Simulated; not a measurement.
**How the smearing shapes the phonons of Pd-Pt-Pd stack of (111) layers**

Does Pd-Pt-Pd stack of (111) layers have a Kohn anomaly or a soft branch that a wide smearing hides? The first relaxation steps of the session are not shown, so no cell shown is the starting entry, unless a step says so.

Main program and level: unnamed code; DFT PBE, scalar-relativistic, plane waves, PAW.

This is a report of a sequence of runs, with most program output left out.

## Step 1: The cell after earlier relaxation steps

The cell holds 3 atoms: 2 Pd and 1 Pt. Cell: a = 2.724 Å, b = 2.724 Å, c = 32.853 Å, α = 90.0°, β = 90.0°, γ = 120.0°. Vacuum lies along c.

## Step 2: Tight relaxation

Residual forces and stress shift phonon frequencies, so the cell is relaxed again, with tight thresholds and the mesh and smearing of this input. Earlier relaxation steps are not shown.

Input file input.yaml:

```yaml
crystal:
  lattice:
    - [2.7244520992, 0.0, 0.0]
    - [-1.3622260496, 2.3594447293, 0.0]
    - [0.0, 0.0, 32.8528545601]
  atoms:
    - { symbol: Pd, position: [0.0, 0.0, 0.1646483486] }
    - { symbol: Pt, position: [0.3333333333, 0.6666666667, 0.2363026015] }
    - { symbol: Pd, position: [0.6666666667, 0.3333333333, 0.3079568544] }
  periodic: [true, true, false]
kpoints:
  mp_grid: { grid: [12, 12, 1] }
hamiltonian:
  xc: pbe
scf:
  occupations: { method: methfessel_paxton, width: 0.2 }
output:
  forces: true
  stress: true
  eigenvalues: true
  write_density: true
  write_potential: true
  elf: true
  volumetric_format: npy
relax:
  adjacent_minimum: "off"
  f_tol: 0.001
  max_steps: 60
  cell: { stress_2d_tol: 0.002 }
```

Launch:

```
dft run input.yaml --threads 4 --pin off --max-ram 8192MiB --backend cpu --events-out ev --progress --plain --runs-dir out
```

The job ended after 13 s (4 threads of Arm Neoverse V2, shared host; peak memory 0.6 GiB; 50 s of CPU time).

Little changed from the start: no atom moved by 0.005 Å and no cell edge by 0.1 %.

Numbers from this step:

```
metallic on mesh  : yes
gap on the k-mesh : 0 eV
```

Valence density in the ca plane at fractional y = 0.000, with atoms of Pd within 0.2 Å of it. It is the smooth field of the valence electrons, not physical close to the nuclei.

Ten steps, logarithmic in the rise over the least value, from '0' (0 e/Å³) to '9' (13 e/Å³), each cell a mean:
```
00000000000137998522222211122210000000000000
00000000000125786322333221233211000000000000
00000000000013443223454322344321000000000000
00000000000012222223565422355421000000000000
00000000000012332223455322355421000000000000
00000000000024665322344322233321000000000000
00000000000136898422232211222210000000000000
00000000000148999522222111122110000000000000
```
Columns run along c (16.0 Å, from fractional 0.00 to 0.49 of the cell), rows up along a (2.7 Å). Atoms in or near the plane, at fractional coordinates: Pd at (0.16, 0.00).

Electrostatic potential energy in the ca plane at fractional y = 0.000, with atoms of Pd within 0.2 Å of it. With pseudopotentials it is smooth inside the atoms' cores, unlike the true potential.

Ten even steps from '0' (-46 eV) to '9' (0 eV), each cell a mean:
```
99999999999971000489888999998999999999999999
99999999999984102788877899887899999999999999
99999999999998657898645788855789999999999999
99999999999999888997412688743589999999999999
99999999999998878998523788744689999999999999
99999999999986324898766899877899999999999999
99999999999972000589888999988999999999999999
99999999999960000489989999999999999999999999
```
Columns run along c (16.0 Å, from fractional 0.00 to 0.49 of the cell; values clipped at the 3rd and 97th percentile), rows up along a (2.7 Å). Atoms in or near the plane, at fractional coordinates: Pd at (0.16, 0.00).

ELF in the ca plane at fractional y = 0.000, with atoms of Pd within 0.2 Å of it. It is the smooth field of the valence electrons, not physical close to the nuclei.

Values, 5 rows by 16 columns, each cell a mean:
```
0.00 0.00 0.01 0.06 0.28 0.48 0.31 0.25 0.22 0.16 0.21 0.15 0.04 0.00 0.00 0.00
0.00 0.00 0.01 0.06 0.19 0.33 0.22 0.32 0.29 0.22 0.31 0.15 0.04 0.00 0.00 0.00
0.00 0.00 0.01 0.05 0.17 0.21 0.20 0.38 0.33 0.25 0.39 0.16 0.04 0.00 0.00 0.00
0.00 0.00 0.01 0.06 0.22 0.44 0.25 0.28 0.26 0.19 0.25 0.15 0.04 0.00 0.00 0.00
0.00 0.00 0.01 0.06 0.31 0.42 0.33 0.25 0.21 0.15 0.22 0.16 0.04 0.00 0.00 0.00
```
Columns run along c (16.0 Å, from fractional 0.00 to 0.49 of the cell), rows up along a (2.7 Å). Atoms in or near the plane, at fractional coordinates: Pd at (0.16, 0.00).

## Step 3: Wavevectors along a line: Fermi–Dirac smearing of 0.1 eV

The smearing blurs the Fermi surface that screens the phonons; a Fermi–Dirac width is an electronic temperature.

Input file input.yaml:

```yaml
crystal:
  lattice:
    - [2.7237927052, 0.0, 0.0]
    - [-1.3618963526, 2.3588736774, 0.0]
    - [0.0, 0.0, 32.8528545601]
  atoms:
    - { symbol: Pd, position: [0.0, 0.0, 0.1646460178] }
    - { symbol: Pt, position: [0.3333333333, 0.6666666667, 0.2363026015] }
    - { symbol: Pd, position: [0.6666666667, 0.3333333333, 0.3079591852] }
  periodic: [true, true, false]
kpoints:
  mp_grid: { grid: [18, 18, 1] }
hamiltonian:
  xc: pbe
scf:
  occupations: { method: fermi_dirac, width: 0.1 }
output:
  eigenvalues: true
phonons:
  method: dfpt
  qpoints:
    - [0, 0, 0]
    - [0.166666667, 0.0, 0.0]
    - [0.333333333, 0.0, 0.0]
    - [0.5, 0.0, 0.0]
```

Run time: 13 min. Hardware: 4 threads; peak memory 4.2 GiB; 52 min of CPU time.

Each wavevector solved by linear response. The frequency by |q| along the line; 7 of 9 lines:

| \|q\| along the line (Å⁻¹) | mode 1 (cm⁻¹) | mode 2 (cm⁻¹) | mode 3 (cm⁻¹) | mode 4 (cm⁻¹) | mode 5 (cm⁻¹) | mode 6 (cm⁻¹) | mode 7 (cm⁻¹) |
| --- | --- | --- | --- | --- | --- | --- | --- |
| 0.000 | 0 | 0 | 0 | 29.4 | 29.4 | 59.3 | 59.3 |
| 0.444 | 22.2 | 52.8 | 66.7 | 79.4 | 83.3 | 99.9 | 114 |
| 0.888 | 52 | 93.5 | 95.4 | 111 | 118 | 124 | 166 |
| 1.332 | 77.1 | 97.3 | 112 | 113 | 129 | 134 | 185 |

## Step 4: Wavevectors along a line: Fermi–Dirac smearing of 0.25 eV

Each wavevector is solved by itself, so no interpolation smooths a dip of the branch.

input.yaml: that of step 3 with these lines changed.

```diff
@@ -15,3 +15,3 @@
 scf:
-  occupations: { method: fermi_dirac, width: 0.1 }
+  occupations: { method: fermi_dirac, width: 0.25 }
 output:
```

Wider smearing eases the sum over k-points of a metal but moves the result away from its zero-temperature value.

Wall time 14 min (4 threads); peak memory 4.4 GiB; 56 min of CPU time.

Each wavevector solved by linear response. The frequency by |q| along the line; 7 of 9 lines:

| \|q\| along the line (Å⁻¹) | mode 1 (cm⁻¹) | mode 2 (cm⁻¹) | mode 3 (cm⁻¹) | mode 4 (cm⁻¹) | mode 5 (cm⁻¹) | mode 6 (cm⁻¹) | mode 7 (cm⁻¹) |
| --- | --- | --- | --- | --- | --- | --- | --- |
| 0.000 | 0 | 0 | 0 | 36.8 | 36.8 | 62.4 | 62.4 |
| 0.444 | 24.9 | 55.4 | 70.9 | 82.1 | 85.1 | 107 | 117 |
| 0.888 | 55.5 | 93.0 | 96.0 | 110 | 117 | 123 | 168 |
| 1.332 | 72.1 | 102 | 109 | 110 | 126 | 131 | 188 |

Against step 3 (now smearing width 0.25 eV), the free energy moves by -132.6 meV an atom.

## Step 5: The lowest branch at each setting

The lowest frequency by |q| along the line:

| \|q\| along the line (Å⁻¹) | fermi dirac 0.1 eV, k 18x18x1 (cm⁻¹) | fermi dirac 0.25 eV, k 18x18x1 (cm⁻¹) |
| --- | --- | --- |
| 0.000 | 0 | 0 |
| 0.444 | 22.2 | 24.9 |
| 0.888 | 52 | 55.5 |
| 1.332 | 77.1 | 72.1 |

## Step 6: Results

```
phonon run of the rows without a label of their own         : PBE, k 18×18×1
lowest branch at the last solved point, Fermi–Dirac 0.1 eV  : 77.1 cm⁻¹ at |q| = 1.33 Å⁻¹
lowest branch at the last solved point, Fermi–Dirac 0.25 eV : 72.1 cm⁻¹ at |q| = 1.33 Å⁻¹
```

In words: No branch softens by more than 4 % of the top frequency as the smearing narrows, so no anomaly that hangs on the smearing shows at these points. The line holds 4 wavevectors, so a narrow dip between them would be missed. Between Fermi–Dirac 0.25 eV and Fermi–Dirac 0.1 eV the largest change, with modes counted by rank of frequency, is in mode 4 at |q| = 0 Å⁻¹, from 36.8 to 29.4 cm⁻¹. Where branches cross, a count by rank can hide a softening. At the narrowest width the k mesh may not resolve the Fermi surface, so part of the change can be mesh noise. Spin–orbit coupling, left out here, matters for Pt. The structure was built by hand as an ordered model, and its stability against other phases was not tested.

[Logs are printed without paths, hosts, clocks, repeated set-up lines and the standing remarks that a program may print on its own settings, such as how far it seeks lower states.]

[Hosts, paths, dates, database ids (printed as entryN), source tags and the programs' standing remarks are cut or masked in the printed files.]
